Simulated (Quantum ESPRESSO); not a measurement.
**BaZrO3, cubic perovskite: the electronic dielectric constant against change of volume**

How does ε∞, from linear response (ph.x, fixed occupations, ions clamped), follow the change of volume? The symmetry of the cell is held, so distortions that would lower it, which this phase may prefer, aren't tested.

Calculated with Quantum ESPRESSO 7.5, PBEsol, GBRV 1.5 ultrasoft potentials, cutoff 680 eV, Fermi–Dirac smearing 0.02 eV, k-mesh 7×7×7, no spin polarisation, no spin-orbit coupling.

Reference cell, relaxed at zero pressure with PBEsol (Pm-3m): a = 4.1841 Å, b = 4.1841 Å, c = 4.1841 Å, α = 90.00°, β = 90.00°, γ = 90.00°.

```
atom       x       y       z
  Ba  0.0000  0.0000  0.0000
  Zr  0.5000  0.5000  0.5000
   O  0.5000  0.5000  0.0000
   O  0.5000  0.0000  0.5000
   O  0.0000  0.5000  0.5000
```

```csv
change of volume (%),V (Å³/atom),ε∞,gap (eV)
−6,13.771,4.950,3.289
−2,14.357,4.940,3.206
0,14.650,4.938,3.163
2,14.942,4.938,3.121
4,15.235,4.941,3.078
6,15.528,4.945,3.035
```

**Question.** Give the ε∞ and the long-wavelength refractive index at x = -4, a row left out above (x is the first column).

Least squares with ε = e0 + e1 x + e2 x² gives e0 = 4.9380, e1 = −0.00040714 and e2 = 0.0002649. At x = -4 this is 4.944, so n = √ε = 2.223. The run itself gives 4.944, so the estimate misses by 0.000, a rounding's worth.

Along the table the mean ε∞ doesn't follow the smallest gap simply. Semilocal functionals tend to give ε∞ too large, the k-mesh wasn't converged for it (a zone-centred mesh of this size overestimates it where the gap is small), and polar lattice vibrations add to the static constant, which isn't calculated here.

Wall times in the study that this comes from, which may hold more runs than are used here (Quantum ESPRESSO's pw.x, PBEsol, BaZrO3, 5 atoms, k-mesh 7×7×7, cutoff 680.3 eV), all on 8 MPI ranks of Arm Neoverse V1, shared host:

| run | runs | wall time |
| --- | --- | --- |
| cell relaxation | 1 | 18 s |
| relaxation of atoms, bands at fixed density and linear response | 7 | 85 to 99 s each |

[Logs are printed without paths, hosts, clocks, repeated set-up lines and the standing remarks that a program may print on its own settings, such as how far it seeks lower states.]
